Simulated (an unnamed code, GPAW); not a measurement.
# Na/Al(111): converging a work function

Aim: the settings at which the work function of Na/Al(111) stops moving.

Program: GPAW 26.7.0 and the unnamed code. Level of theory: unnamed-code plane waves; slab in vacuum with a dipole correction, relaxation; PAW set soft_1, in the first sound run; inputs show where later runs differ. Results are calculated unless marked as measured.

This is a report of a sequence of runs, with most program output left out.

## Step 1: The starting structure

The cell holds 17 atoms: 16 Al and 1 Na. Its edges and angles: a = 5.728 Å, b = 5.728 Å, c = 23.534 Å, α = 90.0°, β = 90.0°, γ = 60.0°. Vacuum lies along c.

## Step 2: Relaxing the atoms

Forces are removed first; all later runs use this geometry. The lowest 8 atoms are held at bulk positions and keep their forces.

input.yaml reads:

```yaml
crystal:
  lattice:
    - [5.7275649276, 0.0, 0.0]
    - [2.8637824638, 4.9602167291, 0.0]
    - [0.0, 0.0, 23.5342168626]
  atoms:
    - { symbol: Al, position: [0.0, 0.0, 0.2974392579] }
    - { symbol: Al, position: [0.1666666666, 0.1666666666, 0.3967953829] }
    - { symbol: Al, position: [0.3333333334, 0.3333333334, 0.4961515078] }
    - { symbol: Al, position: [0.0, 0.0, 0.5955076327] }
    - { symbol: Al, position: [0.0, 0.5, 0.2974392579] }
    - { symbol: Al, position: [0.1666666667, 0.6666666666, 0.3967953829] }
    - { symbol: Al, position: [0.3333333334, 0.8333333334, 0.4961515078] }
    - { symbol: Al, position: [0.0, 0.5, 0.5955076327] }
    - { symbol: Al, position: [0.5, 0.0, 0.2974392579] }
    - { symbol: Al, position: [0.6666666666, 0.1666666666, 0.3967953829] }
    - { symbol: Al, position: [0.8333333334, 0.3333333334, 0.4961515078] }
    - { symbol: Al, position: [0.5, 0.0, 0.5955076327] }
    - { symbol: Al, position: [0.5, 0.5, 0.2974392579] }
    - { symbol: Al, position: [0.6666666666, 0.6666666666, 0.3967953829] }
    - { symbol: Al, position: [0.8333333333, 0.8333333334, 0.4961515078] }
    - { symbol: Al, position: [0.5, 0.5, 0.5955076327] }
    - { symbol: Na, position: [0.3333333333, 0.3333333333, 0.7025607421] }
kpoints:
  mp_grid: { grid: [7, 7, 1] }
hamiltonian:
  xc: pbe
  pseudopotentials: { kind: paw, paw: { folder: soft_1 } }
scf:
  occupations: { method: fermi_dirac, width: 0.1 }
efield:
  axis: 3
  dipole_correction: true
  ramp_width: 0.05
relax:
  f_tol: 0.02
  max_steps: 60
  constraints: [{ sites: [0, 1, 4, 5, 8, 9, 12, 13] }]
output:
  write_potential: true
  write_density: true
  volumetric_format: npy
```

Launch:

```console
$ dft run input.yaml --threads 4 --pin off --max-ram 8192MiB --backend cpu --events-out ev --progress --plain --runs-dir out
```

Wall time 29 s (4 threads of Arm Neoverse V1, shared host); peak memory 1 GiB; 1.7 min of CPU time.

Relaxation path:

```csv
step,energy less that of the first step (eV),largest force component (eV/Å)
1,0.0000,0.2493
2,-0.0207,0.1329
3,-0.0258,0.0239
4,-0.0260,0.0035
```

The run keeps the 6 symmetry operations that it works with, so distortions that break them were not tested.

The atoms that moved most (Å):

```csv
atom,dx,dy,dz,length
Al4,0.000,0.000,0.091,0.091
Na17,0.000,0.000,0.079,0.079
Al8,-0.014,0.008,-0.022,0.027
Al16,0.014,0.008,-0.022,0.027
Al12,0.000,-0.017,-0.022,0.027
Al7,-0.008,0.005,-0.015,0.017
Al11,0.000,-0.009,-0.015,0.017
Al15,0.008,0.005,-0.015,0.017
```

This step gave:

```
free energy             : -10083.6893 eV
smearing term TS        : 0.2857 eV
symmetry operations     : 6
upper work function     : 2.029 eV
lower work function     : 4.065 eV
dipole along the normal : 0.3195 e·Å
dipole field            : 0.08648 V/Å
vacuum level above      : 3.626 eV
vacuum level below      : 5.661 eV
```

The electrostatic potential energy of an electron (with the applied field's), less the Fermi level, planar mean by z:

z (Å), electrostatic potential energy of an electron (with the applied field's), less the Fermi level, planar mean (eV) and a bar from the least value:
```
      0.0       3.05 ###########################
      0.5       3.91 ##############################
      1.0       4.06 ##############################
      1.5       4.06 ##############################
      2.0       4.06 ##############################
      2.5       4.06 ##############################
      3.0       4.06 ##############################
      3.5       4.06 ##############################
      4.0       4.03 ##############################
      4.5       3.96 ##############################
      5.0       3.71 #############################
      5.5       2.80 ##########################
      6.0      -0.10 ##################
      6.5      -5.64 #
      7.0      -5.45 ##
      7.5      -5.79 #
      8.0      -1.07 ###############
      8.5      -2.49 ###########
      9.0      -6.14 
      9.5      -5.84 #
     10.0      -4.57 #####
     10.5      -0.62 ################
     11.0      -4.52 #####
     11.5      -5.83 #
     12.0      -6.10 
     12.5      -2.43 ###########
     13.0      -0.90 ###############
     13.5      -5.55 ##
     14.0      -5.47 ##
     14.5      -5.65 #
     15.0      -0.36 #################
     15.5       2.12 ########################
     16.0       1.56 #######################
     16.5      -1.35 ##############
     17.0      -0.40 #################
     17.5       1.26 ######################
     18.0       1.64 #######################
     18.5       1.84 #######################
     19.0       1.94 ########################
     19.5       1.99 ########################
     20.0       2.01 ########################
     20.5       2.02 ########################
     21.0       2.03 ########################
     21.5       2.03 ########################
     22.0       2.03 ########################
     22.5       2.03 ########################
     23.0       2.12 ########################
```

Table of valence density, planar mean by z:

z (Å), valence density, planar mean (e/Å³) and a bar:
```
        2      0.000 
        3      0.000 
        4      0.001 
        5      0.012 ##
        6      0.104 #################
        7      0.184 ##############################
        8      0.176 #############################
        9      0.181 #############################
       10      0.185 ##############################
       11      0.184 ##############################
       12      0.181 #############################
       13      0.173 ############################
       14      0.182 ##############################
       15      0.119 ###################
       16      0.060 ##########
       17      0.160 ##########################
       18      0.004 #
       19      0.001 
       20      0.000 
       21      0.000 
       22      0.000
```

The relaxation lowered the energy of the cell by 0.0260 eV.

## Step 3: The slab's potential

The work function is the vacuum plateau of the electrostatic potential less the Fermi level; a dipole layer lets the two faces have plateaus of their own.

This step: GPAW, PAW setups; slab in vacuum (GPAW 26.7.0).

run.py reads:

```python
import json
import numpy as np
from ase import Atoms
from gpaw import GPAW, PW

slab = Atoms(
    ['Al', 'Al', 'Al', 'Al', 'Al', 'Al', 'Al', 'Al', 'Al', 'Al', 'Al', 'Al', 'Al', 'Al', 'Al', 'Al', 'Na'],
    positions=[
        [0.00000, 0.00000, 7.00000],
        [1.43189, 0.82670, 9.33827],
        [2.86378, 1.65341, 11.66492],
        [0.00000, 0.00000, 14.10573],
        [1.43189, 2.48011, 7.00000],
        [2.86378, 3.30681, 9.33827],
        [4.28778, 4.13807, 11.66186],
        [1.41758, 2.48837, 13.99290],
        [2.86378, 0.00000, 7.00000],
        [4.29567, 0.82670, 9.33827],
        [5.72756, 1.64429, 11.66186],
        [2.86378, -0.01653, 13.99290],
        [4.29567, 2.48011, 7.00000],
        [5.72756, 3.30681, 9.33827],
        [7.16735, 4.13807, 11.66186],
        [4.30999, 2.48837, 13.99290],
        [2.86378, 1.65341, 16.61288]],
    cell=[[5.72756, 0.0, 0.0], [2.86378, 4.96022, 0.0], [0.0, 0.0, 23.53422]],
    pbc=[True, True, False])

slab.calc = GPAW(mode=PW(400), xc='PBE', kpts={'size': (7, 7, 1), 'gamma': True},
                 occupations={'name': 'fermi-dirac', 'width': 0.1}, nbands='200%',
                 convergence={'density': 1e-05}, maxiter=200,
                 poissonsolver={'dipolelayer': 'xy'},
                 symmetry={'tolerance': 1e-3}, txt='slab.txt')
result = {}
energy = slab.get_potential_energy()
fermi = slab.calc.get_fermi_level()
v = slab.calc.get_electrostatic_potential().mean((0, 1)) - fermi
n = slab.calc.get_pseudo_density().mean((0, 1))
L = slab.cell[2, 2]
z = np.arange(len(v)) * L / len(v)
low, high = slab.positions[:, 2].min(), slab.positions[:, 2].max()
below, above = np.interp([low - 4.8, high + 4.8], z, v)
slopes = [np.interp(x, z, np.gradient(v, z)) for x in (low - 4.8, high + 4.8)]
eps = np.array([[slab.calc.get_eigenvalues(k, s) for k in range(len(slab.calc.get_ibz_k_points()))]
                for s in range(slab.calc.get_number_of_spins())]) - fermi
top, bottom = eps[eps < 0].max(), eps[eps > 0].min()
dipole = slab.get_dipole_moment()[2]
print(f'energy {energy:.4f} eV, Fermi level {fermi:.4f} eV, dipole {dipole:.5f} e A')
print(f'potential 4.8 A off the faces, from the Fermi level: lower {below:.4f} eV, upper {above:.4f} eV')
print(f'slope of the potential there: lower {slopes[0]:.5f}, upper {slopes[1]:.5f} eV/A')
print(f'nearest levels on the mesh: {top:.4f} and {bottom:.4f} eV')
print('magnetic moment', round(slab.get_magnetic_moment(), 3))
result.update(energy=energy, fermi=fermi, dipole=dipole, below=below, above=above, slopes=slopes, edges=[top, bottom],
              z=z.tolist(), v=v.tolist(), n=n.tolist(), positions=slab.positions.tolist(),
              forces=slab.get_forces(apply_constraint=False).tolist(), moments=slab.get_magnetic_moments().tolist())
json.dump(result, open('result.json', 'w'))
```

Launch:

```console
$ OMP_NUM_THREADS=1 OPENBLAS_NUM_THREADS=1 python run.py
```

Numbers from this step:

```yaml
dipole_along_the_normal: 0.3199 e·Å
levels_nearest_the_fermi_level_on_the_mesh: -0.02648, 0.006805 eV from the Fermi level
upper_work_function: 2.027 eV
lower_work_function: 4.067 eV
```

The electrostatic potential energy of an electron (without an applied field's), less the Fermi level, planar mean by z:

```csv
z (Å),"electrostatic potential energy of an electron (without an applied field's), less the Fermi level, planar mean (eV)"
0.0,3.05
0.5,4.07
1.0,4.07
1.5,4.07
2.0,4.07
2.5,4.07
3.0,4.06
3.5,4.06
4.0,4.04
4.5,3.96
5.0,3.71
5.5,2.81
6.0,-0.0372
6.5,-7.62
7.0,-15.7
7.5,-7.73
8.0,-0.970
8.5,-2.24
9.0,-11.3
9.5,-14.6
10.0,-4.70
10.5,-0.552
11.0,-4.69
11.5,-14.6
12.0,-11.3
12.5,-2.21
13.0,-0.815
13.5,-7.30
14.0,-15.6
14.5,-8.07
15.0,-0.324
15.5,2.13
16.0,1.75
16.5,0.211
17.0,0.418
17.5,1.25
18.0,1.64
18.5,1.84
19.0,1.94
19.5,1.99
20.0,2.01
20.5,2.02
21.0,2.03
21.5,2.03
22.0,2.03
22.5,2.03
23.0,2.03
```

The pseudo valence density, planar mean oscillates, so the rows of the table below give means over windows of 1.16 Å about each position, cut where the curve ends. Its maxima inside the range that stand out by 2 % of the span (Å: e/Å³): 6.5: 0.188, 7.6: 0.197, 8.8: 0.201, 9.9: 0.201, 11.1: 0.200, 12.2: 0.200, 13.4: 0.196, 14.5: 0.188, 16.6: 0.306. Its minima: 6.9: 0.148, 8.2: 0.176, 9.2: 0.146, 10.5: 0.180, 11.6: 0.148, 12.8: 0.173, 14.1: 0.146, 15.8: 0.0455.

Pseudo valence density, planar mean against z; means over each step:

```csv
z (Å),"pseudo valence density, planar mean (e/Å³)"
1.74,5.0e-6
2.90,9.4e-5
4.06,0.00169
5.22,0.0283
6.38,0.147
7.54,0.179
8.70,0.183
9.86,0.180
11.02,0.183
12.18,0.178
13.34,0.180
14.50,0.158
15.66,0.0743
16.82,0.168
17.98,0.00591
19.14,0.00101
20.30,1.9e-4
21.46,3.2e-5
22.62,4.4e-6
```

Force by atom:

```csv
atom,x (eV/Å),y (eV/Å),z (eV/Å),size
Al1,0.0000,0.0000,-0.0476,0.0476
Al2,0.0077,0.0044,0.0415,0.0425
Al3,0.0000,0.0000,0.0044,0.0044
Al4,0.0000,0.0000,0.0064,0.0064
Al5,-0.0038,0.0022,-0.0550,0.0551
Al6,0.0000,-0.0089,0.0415,0.0425
Al7,-0.0002,0.0001,0.0002,0.0003
Al8,0.0004,-0.0002,0.0067,0.0067
Al9,0.0000,-0.0044,-0.0550,0.0551
Al10,-0.0077,0.0044,0.0415,0.0425
Al11,0.0000,-0.0002,0.0002,0.0003
Al12,0.0000,0.0005,0.0067,0.0067
Al13,0.0038,0.0022,-0.0550,0.0551
Al14,0.0000,0.0000,0.0604,0.0604
Al15,0.0002,0.0001,0.0002,0.0003
Al16,-0.0004,-0.0002,0.0067,0.0067
Na17,0.0000,0.0000,-0.0029,0.0029
```

The potential is flat to 0.003 eV/Å where it is read, so the vacuum is wide enough. The geometry is the other program's minimum; here the largest force on a free atom is 0.0067 eV/Å.

## Step 4: Cutoff 200

The cutoff limits how sharply the smooth valence waves can vary, which tells mostly near the atoms.

Changes to run.py since step 3:

```diff
@@ -28,3 +28,3 @@
 
-slab.calc = GPAW(mode=PW(400), xc='PBE', kpts={'size': (7, 7, 1), 'gamma': True},
+slab.calc = GPAW(mode=PW(200), xc='PBE', kpts={'size': (7, 7, 1), 'gamma': True},
                  occupations={'name': 'fermi-dirac', 'width': 0.1}, nbands='200%',
```

The run finished. A setting was moved off its sound value on purpose, so it serves as a test and not as the result.

The fault put into the input: a cutoff under that of the base run: the energy of the cell lies 0.19 eV from the base value (ecut = 200).

The two runs compared:

```csv
quantity,this run,sound run,difference
dipole along the normal (e·Å),0.31893,0.31991,-9.9e-4
upper work function (eV),2.0329,2.0274,0.00545
lower work function (eV),4.0653,4.0667,-0.00141
```

## Step 5: Cutoff 300

Changes to run.py since step 4:

```diff
@@ -28,3 +28,3 @@
 
-slab.calc = GPAW(mode=PW(200), xc='PBE', kpts={'size': (7, 7, 1), 'gamma': True},
+slab.calc = GPAW(mode=PW(300), xc='PBE', kpts={'size': (7, 7, 1), 'gamma': True},
                  occupations={'name': 'fermi-dirac', 'width': 0.1}, nbands='200%',
```

The run finished. A setting was moved off its sound value on purpose, so it serves as a test and not as the result.

The fault put into the input: a cutoff under that of the base run: the energy of the cell lies 0.031 eV from the base value (ecut = 300).

The two runs compared:

```csv
quantity,this run,sound run,difference
dipole along the normal (e·Å),0.31963,0.31991,-2.8e-4
upper work function (eV),2.0287,2.0274,0.00132
lower work function (eV),4.0662,4.0667,-4.4e-4
```

## Step 6: Cutoff 700: ecut = 700

Changes to run.py since step 5:

```diff
@@ -28,3 +28,3 @@
 
-slab.calc = GPAW(mode=PW(300), xc='PBE', kpts={'size': (7, 7, 1), 'gamma': True},
+slab.calc = GPAW(mode=PW(700), xc='PBE', kpts={'size': (7, 7, 1), 'gamma': True},
                  occupations={'name': 'fermi-dirac', 'width': 0.1}, nbands='200%',
```

Numbers from this step:

```
dipole along the normal                    : 0.3201 e·Å
levels nearest the Fermi level on the mesh : -0.02651, 0.006808 eV from the Fermi level
upper work function                        : 2.026 eV
```

The electrostatic potential energy of an electron (without an applied field's), less the Fermi level, planar mean oscillates, so the rows of the table below give means over windows of 1 Å about each position, cut where the curve ends. Its maxima inside the range that stand out by 2 % of the span (Å: eV): 0.6: 4.07, 8.2: -0.481, 10.5: -0.569, 12.8: -0.381, 15.6: 2.24. Its minima: 7.0: -15.8, 9.3: -16.0, 11.7: -15.9, 14.1: -15.7, 16.7: 0.00723.

Electrostatic potential energy of an electron (without an applied field's), less the Fermi level, planar mean against z; means over each step:

```csv
z (Å),"electrostatic potential energy of an electron (without an applied field's), less the Fermi level, planar mean (eV)"
0,3.68
1,4.07
2,4.07
3,4.06
4,4.03
5,3.60
6,-0.845
7,-12.6
8,-2.32
9,-10.4
10,-5.83
11,-5.82
12,-10.4
13,-2.13
14,-12.5
15,-1.23
16,1.54
17,0.505
18,1.61
19,1.93
20,2.01
21,2.02
22,2.03
23,2.15
```

The pseudo valence density, planar mean oscillates, so the rows of the table below give means over windows of 0.5 Å about each position, cut where the curve ends. Its maxima inside the range that stand out by 2 % of the span (Å: e/Å³): 6.54: 0.189, 7.52: 0.198, 8.83: 0.201, 9.81: 0.199, 11.11: 0.200, 12.26: 0.198, 13.56: 0.196, 14.38: 0.186, 16.67: 0.300. Its minima: 7.03: 0.145, 8.17: 0.176, 9.32: 0.140, 10.46: 0.180, 11.60: 0.143, 12.91: 0.173, 14.06: 0.145, 15.85: 0.0457.

Pseudo valence density, planar mean against z; means over each step:

```csv
z (Å),"pseudo valence density, planar mean (e/Å³)"
2.5,2.6e-5
3.0,9.0e-5
3.5,3.1e-4
4.0,0.00109
4.5,0.00388
5.0,0.0135
5.5,0.0425
6.0,0.107
6.5,0.175
7.0,0.159
7.5,0.190
8.0,0.180
8.5,0.188
9.0,0.181
9.5,0.163
10.0,0.194
10.5,0.182
11.0,0.194
11.5,0.163
12.0,0.181
12.5,0.185
13.0,0.177
13.5,0.190
14.0,0.158
14.5,0.177
15.0,0.121
15.5,0.0625
16.0,0.0763
16.5,0.246
17.0,0.137
17.5,0.0162
18.0,0.00418
18.5,0.00214
19.0,0.00112
19.5,5.6e-4
20.0,2.7e-4
20.5,1.3e-4
21.0,5.9e-5
21.5,2.6e-5
```

Force by atom:

```csv
atom,x (eV/Å),y (eV/Å),z (eV/Å),size
Al1,0.0000,0.0000,-0.0474,0.0474
Al2,0.0077,0.0044,0.0415,0.0425
Al3,0.0000,0.0000,0.0044,0.0044
Al4,0.0000,0.0000,0.0061,0.0061
Al5,-0.0038,0.0022,-0.0547,0.0549
Al6,0.0000,-0.0089,0.0415,0.0425
Al7,-0.0002,0.0001,0.0002,0.0003
Al8,0.0004,-0.0002,0.0065,0.0065
Al9,0.0000,-0.0044,-0.0547,0.0549
Al10,-0.0077,0.0044,0.0415,0.0425
Al11,0.0000,-0.0002,0.0002,0.0003
Al12,0.0000,0.0005,0.0065,0.0065
Al13,0.0038,0.0022,-0.0547,0.0549
Al14,0.0000,0.0000,0.0603,0.0603
Al15,0.0002,0.0001,0.0002,0.0003
Al16,-0.0004,-0.0002,0.0065,0.0065
Na17,0.0000,0.0000,-0.0028,0.0028
```

The upper face's work function is 2.026 eV, against 2.027 eV in the first plane-wave PBE run at this geometry.

## Step 7: K mesh 2×2

The mesh in the plane samples the bands: a metal's Fermi level needs it dense, and band edges must lie on it.

Changes to run.py since step 6:

```diff
@@ -28,3 +28,3 @@
 
-slab.calc = GPAW(mode=PW(700), xc='PBE', kpts={'size': (7, 7, 1), 'gamma': True},
+slab.calc = GPAW(mode=PW(400), xc='PBE', kpts={'size': (2, 2, 1), 'gamma': True},
                  occupations={'name': 'fermi-dirac', 'width': 0.1}, nbands='200%',
```

The run finished with changed settings (kpts = [2, 2]); it serves as a test.

The two runs compared:

```csv
quantity,this run,sound run,difference
dipole along the normal (e·Å),0.24079,0.31991,-0.0791
upper work function (eV),2.1779,2.0274,0.151
lower work function (eV),3.7170,4.0667,-0.350
```

One result that differs is the dipole along the normal, 0.241 e·Å against 0.320 e·Å.

## Step 8: K mesh 4×4

Changes to run.py since step 7:

```diff
@@ -28,3 +28,3 @@
 
-slab.calc = GPAW(mode=PW(400), xc='PBE', kpts={'size': (2, 2, 1), 'gamma': True},
+slab.calc = GPAW(mode=PW(400), xc='PBE', kpts={'size': (4, 4, 1), 'gamma': True},
                  occupations={'name': 'fermi-dirac', 'width': 0.1}, nbands='200%',
```

The run finished with changed settings (kpts = [4, 4]); it serves as a test.

Side by side:

```csv
quantity,this run,sound run,difference
dipole along the normal (e·Å),0.32459,0.31991,0.00468
upper work function (eV),1.9840,2.0274,-0.0434
lower work function (eV),4.0534,4.0667,-0.0132
```

One result that differs is the upper work function, 1.98 eV against 2.03 eV.

(Continued in part 2 of 2.)

[Logs are printed without paths, hosts, clocks, repeated set-up lines and the standing remarks that a program may print on its own settings, such as how far it seeks lower states.]

[Hosts, paths, dates, database ids (printed as entryN), source tags and the programs' standing remarks are cut or masked in the printed files.]
